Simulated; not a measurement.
# The 1T-HgI2 bilayer (AA) under a gate

How does the 1T-HgI2 bilayer (AA) take up charge from its gate?

Method: plane-wave DFT, PBE-D3(BJ), built-in PAW.

## (1) Set-up

The cell holds 6 atoms: 4 I and 2 Hg. Cell: a = 3.708 Å, b = 3.708 Å, c = 50.242 Å, α = 90.0°, β = 90.0°, γ = 120.0°. Regions: layer 1: 1T-HgI2, 3 atoms (2 I and 1 Hg); layer 2: 1T-HgI2, 3 atoms (2 I and 1 Hg). Vacuum lies along c.

## (2) Relaxing the slab

The starting cell is a guess, so the in-plane lattice and the atoms are relaxed first, with the slab cut off from its images along the normal.

The input, input.yaml:

```yaml
crystal:
  lattice:
    - [3.707964, 0.0, 0.0]
    - [-1.853982, 3.2111910203, 0.0]
    - [0.0, 0.0, 50.2421094175]
  atoms:
    - { symbol: I, position: [0.6666666667, 0.3333333333, 0.4040435451] }
    - { symbol: Hg, position: [0.0, 0.0, 0.4356012836] }
    - { symbol: I, position: [0.3333333333, 0.6666666667, 0.4671590222] }
    - { symbol: I, position: [0.6666666667, 0.3333333333, 0.5328409778] }
    - { symbol: Hg, position: [0.0, 0.0, 0.5643987164] }
    - { symbol: I, position: [0.3333333333, 0.6666666667, 0.5959564549] }
  periodic: [true, true, false]
kpoints:
  mp_grid: { grid: [12, 12, 1] }
hamiltonian:
  xc: pbe
  dispersion: d3bj
scf:
  occupations: { method: fermi_dirac, width: 0.05 }
  convergence: { dr2_threshold: 1.0e-09 }
relax:
  f_tol: 0.004
  max_steps: 90
  cell: {}
output:
  write_potential: true
  write_density: true
  volumetric_format: npy
```

Command:

```sh
dft run input.yaml --threads 4 --pin off --max-ram 12288MiB --backend cpu --events-out ev --progress --plain --runs-dir out
```

Numbers of over 12 decimals in the logs are rounded to 6 here.

The log of the run:

```text
Warning: relax.cell: scf.convergence.dr2_threshold = 1e-9 eV is looser than the 1.55515971828e-10 eV advised for a relaxation that steers and ends on the stress (1e-10 eV for each atom of the cell: 6, times the square of relax.cell.stress_2d_tol = 0.05 N/m over 19.6 Å (the atoms' height at the walk's start and 5 Å past either face), 2.546e-2 GPa, over a crystal's default 0.05). What an SCF threshold leaves in a stress goes as its square root, and in the free energy as the threshold itself, and one threshold admits the most on a small cell: [figures from the program's tests cut] Set scf.convergence.dr2_threshold to 1.55515971828e-10 eV or tighter. [rest of the remark cut]
Engine: dft, aarch64-unknown-linux-gnu
Pseudopotentials: kind: paw
Pseudopotential: I, paw, valence charge 17, recommended cutoff 420 eV (normal), I.paw
Pseudopotential: Hg, paw, valence charge 20, recommended cutoff 420 eV (normal), Hg.paw
Functional definition: PBE
  parameter kappa = 0.804
  parameter beta = 0.066725
  exchange = pbe_x(kappa = kappa, mu = beta*pi^2/3)
  correlation = pbe_c(beta = beta)
Crystal: 6 atoms, lattice volume = 598.232 Å³
Basis set: ecut = 420 eV, 11723 PW (Γ), exchange–correlation on 50×50×720 points (8 copies of the dense FFT grid, shifted against one another)
Bands: 65, of which v1, the nominal top of the filled ones, is band 54 counted from 1 (53 counted from 0)
Symmetry: 12 space group operations
Space group: P-3m1 (ITA 164), of the structure as read, at distance tolerance 8.4e-5 Å
k-points: 19 of 144
Non-local potential: I, projectors of the file, l = 0: 2, l = 1: 2, l = 2: 2, l = 3: 2
Non-local potential: Hg, projectors of the file, l = 0: 3, l = 1: 2, l = 2: 2, l = 3: 1
PAW form: soft (Blöchl's): semilocal exchange-correlation on the pseudo side does not see the compensation charge
PAW one-centre angular grid: I, 590 points (default); XC on 64 Gauss nodes
PAW one-centre angular grid: Hg, 590 points (default); XC on 64 Gauss nodes
Initial density: superposition of atomic densities (neutral atoms: chi_scale 0, normalization atom), corrected by the library's trained network
Initial wavefunctions: pseudopotential atomic-orbital guess
Functional: x = pbe(κ = 0.804, μ = 0.219515), c = pbe(β = 0.066725)
SCF iter   1: F=—  HF=-57676.531409 eV  |F-HF|=—  |Δ(HF+E_count)|=         —  Δρ=8.47e-4  dr2=4.12e-3  ethr=1.77e-3  ⟨swp⟩=18.8  Hψ=8877  notcnv=0  defer=48
preconditioner: auto → Resta (q_TF=auto, 2.051 Å⁻¹)  ε∞=1.9  [insulator: Δε(μ)=0.776 eV  Ē_g=11.797 eV  σ=0.050 eV  W_gap=1.00  n_scr=86 (ndim 8)  ℏωp=10.9 eV  f_vac=0.732  D(μ)=0.00/eV (n_scr^D=0)  ε∞_Penn≈1.9  vacuum switching on, ρ_ref=1.0e-2 e/Å³]
SCF iter   2: F=—  HF=-57676.541824 eV  |F-HF|=—  |Δ(HF+E_count)|=   1.04e-2  Δρ=4.77e-4  dr2=1.28e-3  ethr=3.82e-6  ⟨swp⟩=4.5  Hψ=4183  notcnv=0  defer=90
SCF iter   3: F=—  HF=-57676.542966 eV  |F-HF|=—  |Δ(HF+E_count)|=   1.14e-3  Δρ=1.87e-4  dr2=1.30e-3  ethr=1.19e-6  ⟨swp⟩=3.3  Hψ=2502  notcnv=0  defer=90
SCF iter   4: F=—  HF=-57676.542922 eV  |F-HF|=—  |Δ(HF+E_count)|=   4.46e-5  Δρ=9.24e-5  dr2=2.57e-4  ethr=1.19e-6  ⟨swp⟩=3.2  Hψ=1848  notcnv=0  defer=90
SCF iter   5: F=—  HF=-57676.542903 eV  |F-HF|=—  |Δ(HF+E_count)|=   1.85e-5  Δρ=4.73e-5  dr2=1.21e-5  ethr=2.38e-7  ⟨swp⟩=3.1  Hψ=1776  notcnv=0  defer=90
SCF iter   6: F=—  HF=-57676.542938 eV  |F-HF|=—  |Δ(HF+E_count)|=   3.49e-5  Δρ=1.73e-5  dr2=2.50e-6  ethr=1.12e-8  ⟨swp⟩=3.7  Hψ=2804  notcnv=0  defer=90
SCF iter   7: F=—  HF=-57676.543008 eV  |F-HF|=—  |Δ(HF+E_count)|=   6.96e-5  Δρ=5.60e-6  dr2=1.54e-7  ethr=2.32e-9  ⟨swp⟩=3.1  Hψ=2057  notcnv=0  defer=91
SCF iter   8: F=—  HF=-57676.543008 eV  |F-HF|=—  |Δ(HF+E_count)|=   6.85e-7  Δρ=1.55e-6  dr2=1.39e-8  ethr=1.43e-10  ⟨swp⟩=3.6  Hψ=2726  notcnv=0  defer=91
SCF iter   9: F=-57676.543008 eV  HF=-57676.543008 eV  |F-HF|=1.07e-8  |Δ(HF+E_count)|=   5.64e-8  Δρ=3.53e-7  dr2=6.33e-10  ethr=1.00e-12  ⟨swp⟩=10.8  Hψ=10311  notcnv=0
SCF 1 converged in 9 iterations: F = -57676.543008 eV  dr2 = 6.33e-10
  greatest PAW one-centre occupation: 1.000 electrons in one spin orbital (limit 2), on the Hg atom at site 4 (counted from 0), in its partial waves of l = 0
relax step   1: F+E_penalty+E_count = -57676.54300842 eV  Δ(F+E_penalty+E_count) = +0.000e0 eV  max|allowed force component| = 4.487e0 eV/Å  Δτ_max = 0.0000 Å  P = +43.341 N/m  Ω = 598.232 Å³  fix = [c, alpha, beta]  reactions: c +0.000 N/m  (9 SCF iters, accepted)
Crystal: 6 atoms, lattice volume = 622.709 Å³
Basis set: ecut = 420 eV, 12215 PW (Γ), exchange–correlation on 50×50×720 points (8 copies of the dense FFT grid, shifted against one another)
Initial density: handed on by an earlier stage of this run
Initial wavefunctions: those handed on with the density
iter 1 solved again at ethr=5.30e-5 eV; its pass at ethr=3.10e-3 eV (dr2=5.72e-2 eV) is discarded
SCF iter   1: F=—  HF=-57679.693838 eV  |F-HF|=—  |Δ(HF+E_count)|=         —  Δρ=3.81e-3  dr2=6.09e-2  ethr=5.30e-5  ⟨swp⟩=6.6  Hψ=8485  notcnv=0  defer=3
preconditioner: auto → Resta (q_TF=auto, 2.037 Å⁻¹)  ε∞=1.9  [insulator: Δε(μ)=0.489 eV  Ē_g=11.201 eV  σ=0.050 eV  W_gap=0.99  n_scr=98 (ndim 8)  ℏωp=10.7 eV  f_vac=0.725  D(μ)=0.01/eV (n_scr^D=0)  ε∞_Penn≈1.9  vacuum switching on, ρ_ref=9.1e-3 e/Å³]
SCF iter   2: F=—  HF=-57679.685252 eV  |F-HF|=—  |Δ(HF+E_count)|=   8.59e-3  Δρ=1.88e-3  dr2=1.93e-2  ethr=5.30e-5  ⟨swp⟩=4.7  Hψ=2424  notcnv=0  defer=13
SCF iter   3: F=—  HF=-57679.686635 eV  |F-HF|=—  |Δ(HF+E_count)|=   1.38e-3  Δρ=9.67e-4  dr2=2.00e-2  ethr=1.78e-5  ⟨swp⟩=4.4  Hψ=2343  notcnv=0  defer=16
SCF iter   4: F=—  HF=-57679.685059 eV  |F-HF|=—  |Δ(HF+E_count)|=   1.58e-3  Δρ=3.60e-4  dr2=1.21e-3  ethr=1.78e-5  ⟨swp⟩=3.2  Hψ=1690  notcnv=0  defer=28
SCF iter   5: F=—  HF=-57679.685172 eV  |F-HF|=—  |Δ(HF+E_count)|=   1.13e-4  Δρ=1.30e-4  dr2=8.11e-5  ethr=1.12e-6  ⟨swp⟩=3.4  Hψ=2214  notcnv=0  defer=29
SCF iter   6: F=—  HF=-57679.685210 eV  |F-HF|=—  |Δ(HF+E_count)|=   3.76e-5  Δρ=4.15e-5  dr2=7.63e-6  ethr=7.51e-8  ⟨swp⟩=3.5  Hψ=2259  notcnv=0  defer=29
SCF iter   7: F=—  HF=-57679.685277 eV  |F-HF|=—  |Δ(HF+E_count)|=   6.74e-5  Δρ=7.53e-6  dr2=3.41e-7  ethr=7.06e-9  ⟨swp⟩=3.1  Hψ=2153  notcnv=0  defer=29
SCF iter   8: F=—  HF=-57679.685278 eV  |F-HF|=—  |Δ(HF+E_count)|=   2.49e-7  Δρ=2.51e-6  dr2=2.76e-8  ethr=3.16e-10  ⟨swp⟩=3.6  Hψ=2770  notcnv=0  defer=30
SCF iter   9: F=—  HF=-57679.685278 eV  |F-HF|=—  |Δ(HF+E_count)|=   4.77e-8  Δρ=5.30e-7  dr2=1.83e-9  ethr=2.56e-11  ⟨swp⟩=3.1  Hψ=2321  notcnv=0  defer=30
[...]
relax step   9: F+E_penalty+E_count = -57681.60222620 eV  Δ(F+E_penalty+E_count) = -4.758e-2 eV  max|allowed force component| = 2.789e-3 eV/Å  Δτ_max = 0.0000 Å  P = +0.979 N/m  Ω = 776.763 Å³  fix = [c, alpha, beta]  reactions: c +0.000 N/m  stress off target by 9.79e-1 N/m on what of the cell is left free  SCF on the basis re-selected at this cell (its energy is not comparable with the rows above)  (10 SCF iters)
relax step  10: F+E_penalty+E_count = -57681.61291387 eV  Δ(F+E_penalty+E_count) = -1.069e-2 eV  max|allowed force component| = 3.492e-3 eV/Å  Δτ_max = 0.0376 Å  P = +0.393 N/m  Ω = 790.069 Å³  energy of the carried Pulay correction = -5.772e-4 eV  fix = [c, alpha, beta]  reactions: c +0.000 N/m  (9 SCF iters, accepted)
relax step  11: F+E_penalty+E_count = -57681.61499299 eV  Δ(F+E_penalty+E_count) = -2.079e-3 eV  max|allowed force component| = 9.064e-4 eV/Å  Δτ_max = 0.0373 Å  P = +0.022 N/m  Ω = 799.565 Å³  energy of the carried Pulay correction = -9.955e-4 eV  fix = [c, alpha, beta]  reactions: c +0.000 N/m  (8 SCF iters, accepted)
iter 1 solved again at ethr=1.91e-6 eV; its pass at ethr=3.10e-3 eV (dr2=2.06e-3 eV) is discarded
SCF iter   1: F=—  HF=-57681.584309 eV  |F-HF|=—  |Δ(HF+E_count)|=         —  Δρ=3.05e-4  dr2=2.14e-5  ethr=1.91e-6  ⟨swp⟩=5.7  Hψ=11852  notcnv=0  defer=6
preconditioner: auto → Resta (q_TF=auto, 1.954 Å⁻¹)  ε∞=1.8  [insulator: Δε(μ)=1.255 eV  Ē_g=10.310 eV  σ=0.050 eV  W_gap=1.00  n_scr=120 (ndim 8)  ℏωp=9.5 eV  f_vac=0.724  D(μ)=0.00/eV (n_scr^D=0)  ε∞_Penn≈1.8  vacuum switching on, ρ_ref=7.7e-3 e/Å³]
SCF iter   2: F=—  HF=-57681.605656 eV  |F-HF|=—  |Δ(HF+E_count)|=   2.13e-2  Δρ=1.53e-4  dr2=8.82e-6  ethr=1.98e-8  ⟨swp⟩=4.5  Hψ=3342  notcnv=0  defer=5
SCF iter   3: F=—  HF=-57681.613329 eV  |F-HF|=—  |Δ(HF+E_count)|=   7.67e-3  Δρ=6.45e-5  dr2=1.01e-5  ethr=8.16e-9  ⟨swp⟩=3.5  Hψ=2239  notcnv=0  defer=5
SCF iter   4: F=—  HF=-57681.615462 eV  |F-HF|=—  |Δ(HF+E_count)|=   2.13e-3  Δρ=2.09e-5  dr2=6.01e-7  ethr=8.16e-9  ⟨swp⟩=2.9  Hψ=1718  notcnv=0  defer=6
SCF iter   5: F=—  HF=-57681.615865 eV  |F-HF|=—  |Δ(HF+E_count)|=   4.02e-4  Δρ=4.02e-6  dr2=3.10e-8  ethr=5.56e-10  ⟨swp⟩=3.1  Hψ=2011  notcnv=0  defer=17
SCF iter   6: F=—  HF=-57681.615900 eV  |F-HF|=—  |Δ(HF+E_count)|=   3.53e-5  Δρ=6.34e-7  dr2=3.77e-9  ethr=2.87e-11  ⟨swp⟩=3.7  Hψ=2297  notcnv=0  defer=21
iter 7 met the thresholds in force, and the SCF goes on: an eigenvalue changes by 3.33 meV, over its tolerance of 1.08 meV (output.eigenvalues, Limitations)
SCF iter   7: F=-57681.615901 eV  HF=-57681.615901 eV  |F-HF|=3.90e-9  |Δ(HF+E_count)|=   1.35e-6  Δρ=1.92e-7  dr2=5.20e-10  ethr=1.00e-12  ⟨swp⟩=28.2  Hψ=10241  notcnv=0
iter 8 met the thresholds in force, and the SCF goes on: an eigenvalue changes by 3.38 meV, over its tolerance of 1.01 meV (output.eigenvalues, Limitations)
SCF iter   8: F=-57681.615901 eV  HF=-57681.615901 eV  |F-HF|=4.02e-9  |Δ(HF+E_count)|=   1.34e-9  Δρ=6.48e-8  dr2=5.17e-11  ethr=1.00e-12  ⟨swp⟩=7.3  Hψ=6840  notcnv=0
Mixer restart at iter 8: flushing history
SCF iter   9: F=-57681.615901 eV  HF=-57681.615901 eV  |F-HF|=2.91e-11  |Δ(HF+E_count)|=   3.29e-9  Δρ=5.45e-8  dr2=1.92e-10  ethr=1.00e-12  ⟨swp⟩=8.3  Hψ=6480  notcnv=0
SCF 12 converged in 9 iterations: F = -57681.615901 eV  dr2 = 1.92e-10
relax step  12: F+E_penalty+E_count = -57681.61590128 eV  Δ(F+E_penalty+E_count) = -9.083e-4 eV  max|allowed force component| = 8.574e-4 eV/Å  Δτ_max = 0.0000 Å  P = +0.015 N/m  Ω = 799.565 Å³  fix = [c, alpha, beta]  reactions: c +0.000 N/m  stress off target by 1.49e-2 N/m on what of the cell is left free  SCF on the basis re-selected at this cell (its energy is not comparable with the rows above)  (9 SCF iters)
basis re-selected at this cell: Δ(F+E_penalty+E_count) = -9.083e-4 eV, ΔP = -0.007 N/m vs the last step (what re-selecting the basis moved, of the pressure what is left beyond the Pulay correction that the steps carried, after the strain that the cell walked since its last selection, with what the two solves' SCF thresholds leave and, on support functions, any second-order correction that the steps lacked; it is no m [...]
WARN: The output density's exchange-correlation potential varies sharply where the density is thin. Do not read a vacuum level from v_tot or v_xc, or from such a field of the output density. On a cell that repeats whose density bears no net charge and no dipole along the vacuum's axis use v_es (v_loc + v_h of the components); under efield.dipole_correction with no amplitude use v_es + v_field, which holds any externa [...]
SCF converged after 9 iterations
an eigenvalue changed by more than its tolerance at an iteration that met the thresholds in force, so the SCF went on 2 times, its first undamped step at iteration 8: the last check found none over its tolerance
Free energy (F): -57681.615901 eV
Harris-Foulkes:  -57681.615901 eV  (|F-HF|=2.91e-11)
Internal energy: -57681.615901 eV  (E = F + TS)
E sigma→0 (E₀):  -57681.615901 eV
Entropy (-TS):   -0.000001 eV (-0.000 meV/atom)
Fermi energy:    -5.383483 eV
--- Per-component energies (eV) ---
  E_band       = -3872.142712
  E_kinetic    = 1959.012101
  E_local      = -566558.967984  (includes V_loc(G=0)·N_el)
  E_nonlocal   = -216.542808
  E_hartree    = 282261.324348
  E_xc         = -950.028422
  E_vxc        = -1034.787179  (∫ρ·V_xc dr)
  E_paw        = -39151.735909  (= ΣΔE_a)
  E_vpaw       = -2543.511542  (= ΣTr[D̂ρ^β])
  E_aug_tail   = 0.001838  (compensation charges beyond the density's cutoff)
  E_ewald      = 264977.078422
  E_disp       = -1.757486  (pairwise vdW)
  E_smearing   = -0.000001  (= −TS)
  E_closure    = 0.000000  (closes the sum)
  Σ components = -57681.615901   (vs F -57681.615901, Δ=0.00e0)
--- Forces (eV/Å), atoms counted from 1 ---
  atom   1  I      0.00000000    -0.00000000    -0.00085737
  atom   2  Hg     0.00000000     0.00000000     0.00073586
  atom   3  I      0.00000000     0.00000000     0.00070760
  atom   4  I      0.00000000    -0.00000000    -0.00070760
  atom   5  Hg     0.00000000    -0.00000000    -0.00073586
  atom   6  I      0.00000000     0.00000000     0.00085737
  max |Σ_I F_I| component: 6.94e-18 eV/Å
--- 2D stress c σ (N/m, compression-positive) ---
        0.014935       0.000000       0.000000
        0.000000       0.014935       0.000000
        0.000000       0.000000       0.000000
  P = ½ c Tr σ = 0.0149 N/m
--- Band table (eV; the first three rows and the last of 19) ---
  k-point 0: bands = [... 50 lower, -6.1396, -6.1396, -6.0354, -6.0354, -4.4689, -3.8050, -1.7203, -1.7100, ... 7 higher]
  k-point 1: bands = [... 50 lower, -6.3279, -6.2717, -6.1675, -6.0509, -4.2265, -3.7619, -1.4559, -1.4245, ... 7 higher]
  k-point 2: bands = [... 50 lower, -6.8041, -6.4024, -6.2319, -6.0869, -3.9516, -3.7610, -1.1107, -0.9856, ... 7 higher]
  k-point 18: bands = [... 50 lower, -6.9660, -6.9660, -6.4531, -6.4531, -4.4029, -3.9768, -0.4878, -0.4878, ... 7 higher]
  the weakly bound empty levels are not read free of the cell's end (no_gap_told)
--- Relaxed structure (10 steps of the walk, 10 accepted, 2 SCFs on fresh bases) ---
  F+E_penalty+E_count = -57681.61590128 eV   max|allowed force component| = 8.574e-4 eV/Å   (the final SCF, on the basis selected at the relaxed cell)
  cell:  # Å, volume = 799.5646 Å³
    - [4.286744, 0.0, 0.0]
    - [-2.143372, 3.712429, 0.0]
    - [0.0, 0.0, 50.2421094175]
  atoms:
    - { symbol: I, position: [0.666667, 0.333333, 0.397872] }
    - { symbol: Hg, position: [0, 0, 0.432887] }
    - { symbol: I, position: [0.333333, 0.666667, 0.467792] }
    - { symbol: I, position: [0.666667, 0.333333, 0.532208] }
    - { symbol: Hg, position: [0, 0, 0.567113] }
    - { symbol: I, position: [0.333333, 0.666667, 0.602128] }
```

The job ended after 2.6 min (4 threads of Arm Neoverse V2, shared host; peak memory 1.9 GiB).

Step by step:

| step | energy less that of the first step (eV) | largest force component (eV/Å) | volume (Å³) |
| --- | --- | --- | --- |
| 1 | 0.0000 | 4.4865 | 598.23 |
| 2 | -3.1423 | 1.6266 | 622.71 |
| 3 | -4.4631 | 0.6941 | 683.67 |
| 4 | -4.9460 | 0.1290 | 746.97 |
| 5 | -5.0110 | 0.0265 | 774.73 |
| 6 | -5.0115 | 0.0186 | 777.07 |
| 7 | -5.0116 | 0.0038 | 776.93 |
| 8 | -5.0116 | 0.0034 | 776.76 |
| 9* | -5.0592 | 0.0028 | 776.76 |
| 10 | -5.0699 | 0.0035 | 790.07 |
| 11 | -5.0720 | 0.0009 | 799.56 |
| 12* | -5.0729 | 0.0009 | 799.56 |

Relaxation steps marked * repeat the geometry before them on a plane-wave basis chosen anew for their cell, so energy and pressure can jump there.

The run keeps the 12 symmetry operations that it works with, so distortions that break them were not tested.

```
cell as run  before  after   change
      a (Å)   3.708  4.287  +15.6 %
      b (Å)   3.708  4.287  +15.6 %
```

The atoms that moved most (Å, along periodic axes as changes of fractional coordinates times the final cell, across vacuum about the mean position):

```csv
atom,dx,dy,dz,length
I6,0.000,0.000,0.310,0.310
I1,0.000,0.000,-0.310,0.310
Hg2,0.000,0.000,-0.136,0.136
Hg5,0.000,0.000,0.136,0.136
I4,0.000,0.000,-0.032,0.032
I3,0.000,0.000,0.032,0.032
```

Final coordinates:

```cif
data_structure
_symmetry_space_group_name_H-M 'P 1'
_symmetry_Int_Tables_number 1
_cell_length_a 4.2867
_cell_length_b 4.2867
_cell_length_c 50.2421
_cell_angle_alpha 90.000
_cell_angle_beta 90.000
_cell_angle_gamma 120.000
_cell_volume 799.56
loop_
_atom_site_label
_atom_site_type_symbol
_atom_site_fract_x
_atom_site_fract_y
_atom_site_fract_z
_atom_site_occupancy
I1 I 0.66667 0.33333 0.39787 1
Hg2 Hg 0.00000 0.00000 0.43289 1
I3 I 0.33333 0.66667 0.46779 1
I4 I 0.66667 0.33333 0.53221 1
Hg5 Hg 0.00000 0.00000 0.56711 1
I6 I 0.33333 0.66667 0.60213 1
```

The lattice constant a goes from 3.708 to 4.287 Å.

[end of part 1 of 4]

[Logs are printed without paths, hosts, clocks, repeated set-up lines and the standing remarks that a program may print on its own settings, such as how far it seeks lower states.]

[Hosts, paths, dates, database ids (printed as entryN), source tags and the programs' standing remarks are cut or masked in the printed files.]

[Maps of the electrostatic potential energy from the program leave out the sawtooth potential of an applied field or a dipole correction, so their vacuum need not be flat; planar profiles and work functions include it.]
